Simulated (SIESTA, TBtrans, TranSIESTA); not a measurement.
## CO in line between two Ag chains (relaxed at zero bias, lead layers held): electron transport

Aim: the current through CO in line between two Ag chains (relaxed at zero bias, lead layers held) as the bias grows, with the potential solved under bias. The current runs along the third cell vector; the first and last atoms are layers of the leads.

Main program and level: SIESTA 5.4.2, TranSIESTA 5.4.2 and TBtrans 5.4.2; PBE, numerical atomic orbitals (SZP), PseudoDojo norm-conserving files converted to PSML; Green functions with half-infinite leads, in the first sound run; inputs show where later runs differ.

### 1. The starting structure

The cell holds 12 atoms: 10 Ag, 1 C and 1 O. Its edges and angles: a = 9.000 Å, b = 9.000 Å, c = 28.818 Å, α = 90.0°, β = 90.0°, γ = 90.0°. Regions: left electrode layer, 3 atoms (3 Ag); scattering region, 6 atoms (4 Ag, 1 C and 1 O); right electrode layer, 3 atoms (3 Ag). Vacuum lies along a and b. The structure's axis is c.

### 2. Relaxing the channel

The cell was put together by a script, and a conductance hangs on how the channel binds, so the channel relaxes first, in a cell of fixed length. The input lists the atoms that are held; the electrode layers are among them, since they must match the electrode run.

Contents of RELAX.fdf:

```
SystemLabel RELAX
NumberOfAtoms 12
NumberOfSpecies 3
%block ChemicalSpeciesLabel
  1 47 Ag
  2 6 C
  3 8 O
%endblock ChemicalSpeciesLabel
LatticeConstant 1.0 Ang
%block LatticeVectors
  9.000000 0.000000 0.000000
  0.000000 9.000000 0.000000
  0.000000 0.000000 28.818300
%endblock LatticeVectors
AtomicCoordinatesFormat Ang
%block AtomicCoordinatesAndAtomicSpecies
  4.500000 4.500000 1.330000 1
  4.500000 4.500000 3.990000 1
  4.500000 4.500000 6.650000 1
  4.500000 4.500000 9.310000 1
  4.500000 4.500000 11.970000 1
  4.500000 4.500000 13.884200 2
  4.500000 4.500000 15.044200 3
  4.500000 4.500000 16.848300 1
  4.500000 4.500000 19.508300 1
  4.500000 4.500000 22.168300 1
  4.500000 4.500000 24.828300 1
  4.500000 4.500000 27.488300 1
%endblock AtomicCoordinatesAndAtomicSpecies
XC.Functional GGA
XC.Authors PBE
PAO.BasisSize DZP
PAO.EnergyShift 0.01 Ry
PAO.SplitNorm 0.15
Mesh.Cutoff 300 Ry
ElectronicTemperature 800 K
Spin non-polarized
MaxSCFIterations 100
SCF.MustConverge false
SCF.DM.Tolerance 0.0002
SCF.H.Tolerance 0.002 eV
SCF.Mixer.Method Pulay
SCF.Mixer.Weight 0.1
SCF.Mixer.History 10
WriteMullikenPop 1
%block kgrid.MonkhorstPack
  1 0 0 0.0
  0 1 0 0.0
  0 0 4 0.0
%endblock kgrid.MonkhorstPack
MD.TypeOfRun Broyden
MD.Steps 40
MD.MaxForceTol 0.05 eV/Ang
MD.MaxDispl 0.15 Ang
Geometry.Must.Converge false
WriteForces true
WriteMDXmol true
%block Geometry.Constraints
  atom [1 -- 3]
  atom [10 -- 12]
%endblock Geometry.Constraints
```

On the command line:

```console
> OMP_NUM_THREADS=1 mpirun -n 4 siesta RELAX.fdf > relax.out
```

What it wrote:

```text
[set-up: chosen lines alone; mixer, timer, moment and ruler lines and repeats of a warning are left out throughout]
                           *  WELCOME TO SIESTA  *
reinit: Reading from file RELAX.fdf
reinit: System Label: RELAX
Semicore shell(s) with  8 electrons included in the valence for Ag
%block PAO.Basis                 # Define Basis set
# WARNING: This information might be incomplete!
Ag                    5                    # Species label, number of l-shells
 n=4   0   1                         # n, l, Nzeta
   2.481
   1.000
 n=5   0   2                         # n, l, Nzeta
   6.899      5.057
   1.000      1.000
 n=4   1   1                         # n, l, Nzeta
   2.799
   1.000
 n=5   1   1                         # n, l, Nzeta
   6.899
   1.000
 n=4   2   2                         # n, l, Nzeta
   4.369      2.859
   1.000      1.000
C                     2                    # Species label, number of l-shells
 n=2   0   2                         # n, l, Nzeta
   4.484      3.048
   1.000      1.000
 n=2   1   2 P   1                   # n, l, Nzeta, Polarization, NzetaPol
   5.436      3.692
   1.000      1.000
O                     2                    # Species label, number of l-shells
 n=2   0   2                         # n, l, Nzeta
   3.532      2.299
   1.000      1.000
 n=2   1   2 P   1                   # n, l, Nzeta, Polarization, NzetaPol
   4.300      2.782
   1.000      1.000
%endblock PAO.Basis
siesta: System type = chain
initatomlists: Number of atoms, orbitals, and projectors:     12   216   201
redata: Spin configuration                          = none
redata: Mesh Cutoff                                 =   300.0000 Ry
redata: Max. number of SCF Iter                     =      100
Total number of electrons:   200.000000
siesta: k-grid: Number of k-points = 3
  [ 1 -- 3 ]
  [ 10 -- 12 ]
                        Begin Broyden opt. move =      0
Attempting to read DM from file... Failed...
InitMesh: MESH = 96 x 96 x 320 = 2949120
InitMesh: Mesh cutoff (required, used) =   300.000   314.456 Ry
[...]
iscf     Eharris(eV)        E_KS(eV)     FreeEng(eV)     dDmax    Ef(eV) dHmax(eV)
   scf:    1   -42562.501251   -42694.273278   -42694.577251  1.741188 -2.134270 28.606849
   scf:    2   -42776.790334   -42743.351853   -42743.403975  0.916394 -2.951622 14.742480
   scf:    3   -42761.420302   -42754.239703   -42754.265799  0.434048 -3.300822  5.883686
   scf:    4   -42758.943200   -42756.912266   -42756.938997  0.196284 -3.515284  2.889153
   scf:    5   -42757.809504   -42757.742967   -42757.806004  0.221512 -3.819678  1.216193
   scf:    6   -42757.882730   -42757.828151   -42757.890565  0.030573 -3.785305  0.472733
   scf:    7   -42757.808025   -42757.827453   -42757.904735  0.018196 -3.799458  0.449414
   scf:    8   -42757.832652   -42757.841988   -42757.900146  0.021816 -3.769408  0.614898
   scf:    9   -42757.843672   -42757.843682   -42757.908355  0.008955 -3.788073  0.384850
   scf:   10   -42757.825554   -42757.837154   -42757.912563  0.011714 -3.813528  0.078171
   scf:   11   -42757.836750   -42757.837348   -42757.912925  0.006188 -3.812121  0.099937
   scf:   12   -42757.839095   -42757.838249   -42757.913159  0.000883 -3.814162  0.066878
[... 233 or more further cycles, with the geometry moves between them ...]
   scf:    1   -42759.070839   -42759.079686   -42759.134005  0.004614 -3.823640  0.194946
   scf:    2   -42758.907400   -42759.030559   -42759.069065  0.058275 -3.806366  1.268454
   scf:    3   -42759.077711   -42759.083362   -42759.135000  0.053161 -3.820391  0.026840
   scf:    4   -42759.082900   -42759.083139   -42759.135019  0.000519 -3.820728  0.011338
   scf:    5   -42759.083185   -42759.083163   -42759.135023  0.000170 -3.820742  0.005966
   scf:    6   -42759.083327   -42759.083246   -42759.135024  0.000112 -3.820673  0.001895
SCF Convergence by DM+H criterion
max |DM_out - DM_in|         :     0.0001116112
max |H_out - H_in|      (eV) :     0.0018950736
SCF cycle converged after 6 iterations
[...]
siesta: E_KS(eV) =           -42759.0832
[...]
Max    0.119714    constrained
[...]
Begin Broyden opt. move =     31
[...]
InitMesh: MESH = 96 x 96 x 320 = 2949120
InitMesh: Mesh cutoff (required, used) =   300.000   314.456 Ry
[...]
iscf     Eharris(eV)        E_KS(eV)     FreeEng(eV)     dDmax    Ef(eV) dHmax(eV)
   scf:    1   -42759.073246   -42759.079586   -42759.134034  0.004955 -3.824415  0.189985
   scf:    2   -42758.881459   -42759.022037   -42759.060823  0.063120 -3.806884  1.279623
   scf:    3   -42759.078243   -42759.083212   -42759.135072  0.057507 -3.821236  0.024087
   scf:    4   -42759.082788   -42759.083007   -42759.135089  0.000491 -3.821532  0.009181
   scf:    5   -42759.083016   -42759.083012   -42759.135092  0.000171 -3.821543  0.005006
   scf:    6   -42759.083137   -42759.083075   -42759.135093  0.000101 -3.821475  0.001235
SCF Convergence by DM+H criterion
max |DM_out - DM_in|         :     0.0001006790
max |H_out - H_in|      (eV) :     0.0012349547
SCF cycle converged after 6 iterations
[...]
siesta: E_KS(eV) =           -42759.0831
[...]
Max    0.029800    constrained
[...]
outcoor: Relaxed atomic coordinates (Ang):
[...]
siesta: Final energy (eV):
siesta:  Band Struct. =   -6211.734203
siesta:       Kinetic =   14919.699088
siesta:       Hartree =   32456.709132
siesta:         Edftu =       0.000000
siesta:       Eso     =       0.000000
siesta:    Ext. field =       0.000000
siesta:         Exch. =   -6126.103541
siesta:         Corr. =    -346.820255
siesta:     Bulk bias =       0.000000
siesta:   Exch.-corr. =   -6472.923796
siesta:  Ion-electron =  -80582.988248
siesta:       Ion-ion =   -3079.579250
siesta:       Ekinion =       0.000000
siesta: D3 dispersion =       0.000000
siesta:         Total =  -42759.083075
siesta:         Fermi =      -3.821475
siesta: Atomic forces (eV/Ang):
siesta:      1   -0.000000   -0.000000   -0.166573
siesta:      2    0.000000   -0.000000    0.203801
siesta:      3   -0.000000   -0.000000   -0.928968
siesta:      4   -0.000000    0.000001   -0.000983
siesta:      5    0.000000   -0.000001    0.004276
siesta:      6    0.000000   -0.000004   -0.029800
siesta:      7   -0.000000    0.000004    0.025622
siesta:      8    0.000000    0.000000    0.009032
siesta:      9   -0.000001   -0.000000    0.001289
siesta:     10    0.000000    0.000000    0.927757
siesta:     11   -0.000000    0.000000   -0.188762
siesta:     12    0.000000    0.000000    0.162521
siesta: ----------------------------------------
siesta:    Tot   -0.000001    0.000000    0.019212
[...]
WARNING: BASIS_ENTHALPY and BASIS_HARRIS_ENTHALPY files are deprecated. They will be removed in future releases.
[...]
Mulliken Atomic Populations:
Atom #   charge [q] valence [e]  Species
     1    -0.000122   19.000122  Ag
     2    -0.010202   19.010202  Ag
     3     0.002496   18.997504  Ag
     4    -0.089406   19.089406  Ag
     5     0.015198   18.984802  Ag
     6    -0.147965    4.147965  C
     7     0.301885    5.698115  O
     8     0.030077   18.969923  Ag
     9    -0.091415   19.091415  Ag
    10    -0.005597   19.005597  Ag
    11    -0.003162   19.003162  Ag
    12    -0.001786   19.001786  Ag
--------------------
 Total    -0.000000
[...]
Job completed
Job completed
```

Run time: 4.5 min. Hardware: 4 MPI ranks of Arm Neoverse V2, shared host; peak memory 1.1 GiB.

The steps of the relaxation (22 of 30):

```
step  energy less that of the first step (eV)
   1                                   0.0000
   2                                  -0.6233
   4                                  -1.0134
   5                                  -1.1068
   7                                  -1.2003
   8                                  -1.0616
   9                                  -1.2253
  11                                  -1.1208
  12                                  -1.2258
  13                                  -1.1516
  15                                  -1.0036
  17                                  -1.2054
  19                                  -1.2423
  20                                  -1.2431
  21                                  -1.2318
  23                                  -1.2251
  24                                  -1.2346
  25                                  -1.2423
  27                                  -1.2431
  28                                  -1.2430
  30                                  -1.2434
  31                                  -1.2432
```

The atoms that moved most (Å):

```
atom     dx     dy      dz  length
 Ag8  0.000  0.000   0.294   0.294
 Ag5  0.000  0.000  -0.276   0.276
  C6  0.000  0.000  -0.200   0.200
  O7  0.000  0.000  -0.198   0.198
 Ag9  0.000  0.000   0.117   0.117
 Ag4  0.000  0.000  -0.112   0.112
```

Final coordinates:

```xyz
12
Lattice="9.0000 0.0000 0.0000 0.0000 9.0000 0.0000 0.0000 0.0000 28.8183" Properties=species:S:1:pos:R:3
Ag    4.5000    4.5000    1.3300
Ag    4.5000    4.5000    3.9900
Ag    4.5000    4.5000    6.6500
Ag    4.5000    4.5000    9.1984
Ag    4.5000    4.5000   11.6940
C     4.5000    4.5000   13.6839
O     4.5000    4.5000   14.8459
Ag    4.5000    4.5000   17.1420
Ag    4.5000    4.5000   19.6256
Ag    4.5000    4.5000   22.1683
Ag    4.5000    4.5000   24.8283
Ag    4.5000    4.5000   27.4883
```

Numbers from this step:

```
free energy                            : -42759.1351 eV
Fermi energy                           : -3.821 eV
orbitals                               : 216
largest force component on a free atom : 0.0298 eV/Å
geometry steps                         : 32
```

The path lists 30 of the run's 32 geometries, picked evenly, with step numbers rebuilt afterwards that can be off by one. From the first geometry to the last the energy changes by -1.24 eV.

### 3. The electrode

This step: PBE, numerical atomic orbitals (SZP), PseudoDojo norm-conserving files converted to PSML; periodic bulk run (SIESTA 5.4.2).

System of this step: principal layer of the lead. The cell holds 3 atoms: 3 Ag. Cell: a = 9.000 Å, b = 9.000 Å, c = 7.980 Å, α = 90.0°, β = 90.0°, γ = 90.0°. Vacuum lies along a and b. The structure's axis is c.

First the electrode alone: a periodic run of one principal layer, saved for the self-energies. Its Fermi level is the reference for all that follows.

Contents of ELEC.fdf:

```
SystemLabel ELEC
NumberOfAtoms 3
NumberOfSpecies 3
%block ChemicalSpeciesLabel
  1 47 Ag
  2 6 C
  3 8 O
%endblock ChemicalSpeciesLabel
LatticeConstant 1.0 Ang
%block LatticeVectors
  9.000000 0.000000 0.000000
  0.000000 9.000000 0.000000
  0.000000 0.000000 7.980000
%endblock LatticeVectors
AtomicCoordinatesFormat Ang
%block AtomicCoordinatesAndAtomicSpecies
  4.500000 4.500000 1.330000 1
  4.500000 4.500000 3.990000 1
  4.500000 4.500000 6.650000 1
%endblock AtomicCoordinatesAndAtomicSpecies
XC.Functional GGA
XC.Authors PBE
PAO.BasisSize SZP
PAO.EnergyShift 0.01 Ry
PAO.SplitNorm 0.15
Mesh.Cutoff 300 Ry
ElectronicTemperature 300 K
Spin non-polarized
MaxSCFIterations 200
SCF.MustConverge true
SCF.DM.Tolerance 0.0001
SCF.H.Tolerance 0.001 eV
SCF.Mixer.Method Pulay
SCF.Mixer.Weight 0.1
SCF.Mixer.History 10
WriteMullikenPop 1
%block kgrid.MonkhorstPack
  1 0 0 0.0
  0 1 0 0.0
  0 0 38 0.0
%endblock kgrid.MonkhorstPack
Diag.ParallelOverK true
TS.HS.Save true
TS.DE.Save true
```

On the command line:

```console
> OMP_NUM_THREADS=1 mpirun -n 4 siesta ELEC.fdf > main.lead.out
```

What it wrote:

```text
[set-up: chosen lines alone; mixer, timer, moment and ruler lines and repeats of a warning are left out throughout]
                           *  WELCOME TO SIESTA  *
reinit: Reading from file ELEC.fdf
reinit: System Label: ELEC
Semicore shell(s) with  8 electrons included in the valence for Ag
%block PAO.Basis                 # Define Basis set
# WARNING: This information might be incomplete!
Ag                    5                    # Species label, number of l-shells
 n=4   0   1                         # n, l, Nzeta
   2.481
   1.000
 n=5   0   1                         # n, l, Nzeta
   6.899
   1.000
 n=4   1   1                         # n, l, Nzeta
   2.799
   1.000
 n=5   1   1                         # n, l, Nzeta
   6.899
   1.000
 n=4   2   1                         # n, l, Nzeta
   4.369
   1.000
C                     2                    # Species label, number of l-shells
 n=2   0   1                         # n, l, Nzeta
   4.484
   1.000
 n=2   1   1 P   1                   # n, l, Nzeta, Polarization, NzetaPol
   5.436
   1.000
O                     2                    # Species label, number of l-shells
 n=2   0   1                         # n, l, Nzeta
   3.532
   1.000
 n=2   1   1 P   1                   # n, l, Nzeta, Polarization, NzetaPol
   4.300
   1.000
%endblock PAO.Basis
siesta: System type = chain
initatomlists: Number of atoms, orbitals, and projectors:      3    39    54
redata: Spin configuration                          = none
redata: Mesh Cutoff                                 =   300.0000 Ry
redata: Max. number of SCF Iter                     =      200
Total number of electrons:    57.000000
siesta: k-grid: Number of k-points = 20
Attempting to read DM from file... Failed...
InitMesh: MESH = 96 x 96 x 90 = 829440
InitMesh: Mesh cutoff (required, used) =   300.000   314.456 Ry
[...]
iscf     Eharris(eV)        E_KS(eV)     FreeEng(eV)     dDmax    Ef(eV) dHmax(eV)
   scf:    1   -12638.039218   -12640.368513   -12640.398314  0.445782 -2.078261  7.797589
   scf:    2   -12643.533988   -12642.068804   -12642.086007  0.078018 -2.598691  5.232796
   scf:    3   -12643.730454   -12643.000556   -12643.003615  0.067921 -3.202046  2.011406
   scf:    4   -12643.081366   -12643.080786   -12643.083505  0.055838 -3.774613  1.132390
   scf:    5   -12643.090658   -12643.085760   -12643.088488  0.002309 -3.738520  1.010547
   scf:    6   -12643.123576   -12643.107544   -12643.110351  0.017481 -3.533669  0.083714
   scf:    7   -12643.107583   -12643.107563   -12643.110371  0.000116 -3.532673  0.078346
   scf:    8   -12643.107767   -12643.107691   -12643.110508  0.001405 -3.513514  0.005908
mix: Pulay -- inversion failed, > SVD [rank/size] 5 / 7
   scf:    9   -12643.107691   -12643.107691   -12643.110508  0.000016 -3.513709  0.005032
   scf:   10   -12643.107692   -12643.107691   -12643.110508  0.000009 -3.513822  0.004515
   scf:   11   -12643.107692   -12643.107691   -12643.110508  0.000008 -3.513924  0.004049
   scf:   12   -12643.107692   -12643.107692   -12643.110508  0.000008 -3.514019  0.003615
   scf:   13   -12643.107693   -12643.107692   -12643.110509  0.000066 -3.514820  0.000046
SCF Convergence by DM+H criterion
max |DM_out - DM_in|         :     0.0000659264
max |H_out - H_in|      (eV) :     0.0000455036
SCF cycle converged after 13 iterations
[...]
siesta: E_KS(eV) =           -12643.1077
[...]
Max    0.000000    constrained
[...]
siesta: Final energy (eV):
siesta:  Band Struct. =   -1745.888205
siesta:       Kinetic =    4387.402770
siesta:       Hartree =    9461.243617
siesta:         Edftu =       0.000000
siesta:       Eso     =       0.000000
siesta:    Ext. field =       0.000000
siesta:         Exch. =   -1797.442921
siesta:         Corr. =    -100.778821
siesta:     Bulk bias =       0.000000
siesta:   Exch.-corr. =   -1898.221743
siesta:  Ion-electron =  -23464.464069
siesta:       Ion-ion =   -1129.068267
siesta:       Ekinion =       0.000000
siesta: D3 dispersion =       0.000000
siesta:         Total =  -12643.107692
siesta:         Fermi =      -3.514820
[...]
WARNING: BASIS_ENTHALPY and BASIS_HARRIS_ENTHALPY files are deprecated. They will be removed in future releases.
[...]
Mulliken Atomic Populations:
Atom #   charge [q] valence [e]  Species
     1    -0.000000   19.000000  Ag
     2     0.000000   19.000000  Ag
     3     0.000000   19.000000  Ag
--------------------
 Total     0.000000
[...]
Job completed
Job completed
```

Run time: 3.2 s. Hardware: 4 MPI ranks; peak memory 0.74 GiB.

This step gave:

```yaml
free_energy: -12643.1105 eV
fermi_energy: -3.515 eV
orbitals: 39
largest_coupling_past_the_next_principal_layer: 0 eV
```

SIESTA lists orbital radii in bohr. The longest on the lead's atoms, 6.90 bohr, is 3.65 Å, so two such orbitals overlap up to 7.30 Å; the nearest atoms of layers two apart are 10.64 Å apart. The projectors of the pseudopotentials let the Hamiltonian reach a little farther than the overlap.

A principal layer may touch only the next one. The stored Hamiltonian has no element past the next layer.

(Continued in part 2 of 5.)

[Logs are printed without paths, hosts, clocks, repeated set-up lines and the standing remarks that a program may print on its own settings, such as how far it seeks lower states.]

[Hosts, paths, dates, database ids (printed as entryN), source tags and the programs' standing remarks are cut or masked in the printed files.]

[The hand estimate by Mott's formula is printed only where it lies within 25 % of the full integral.]
